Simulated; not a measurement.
Computed results, one entry a study.

### W in Cu(111), 2x2: scattering by a point defect

The cell holds 44 atoms: 43 Cu and 1 W. Cell: a = 5.112 Å, b = 5.112 Å, c = 23.005 Å, α = 86.8°, β = 93.2°, γ = 120.0°. It derives from Cu. Regions: lead, 24 atoms (24 Cu); scattering region, 20 atoms (19 Cu and 1 W). The structure is stacked along c, and the current runs across the ab planes.

```yaml
method: plane-wave DFT, PBE, PAW files; ballistic transport by layer matching (Landauer), zero bias; PAW set soft_1 (and 1 further level or step)
program: unnamed code
settings_of_one_run: cutoff 420 eV, 5×5×1 k-mesh, Fermi-Dirac occupations, smearing width 0.1 eV, face Cu(111), defect W, site substitutional, lateral cell 2x2, PAW set soft 1
cost: 1 run, 5.6 min in all on 4 threads of Arm Neoverse V2, shared host (the runs of this entry)
notes: This run has no spin polarisation although its electron count is odd. Spin-orbit coupling is left out, which matters for W.
share_of_channels_that_pass_rigid: 0.402
area_resistance_rigid: 1.38 fΩ m²
resistivity_per_at_from_the_area_resistance_times_3_over_4_rigid: 19.8 µΩ cm
```

The plane of defects adds 1.4 fΩ m². Scaled to one atomic per cent that is 26 µΩ cm as it stands and 20 with the factor 3/4 for isotropic scattering on a spherical Fermi surface; with the reflection in place of the resistance taken as linear in the density it would be 8.0. These are rough estimates of the dilute value, not bounds. One W in each 2x2 cell reflects 60 % of the lead's channels.

[Logs are printed without paths, hosts, clocks, repeated set-up lines and the standing remarks that a program may print on its own settings, such as how far it seeks lower states.]

[Hosts, paths, dates, database ids (printed as entryN), source tags and the programs' standing remarks are cut or masked in the printed files.]
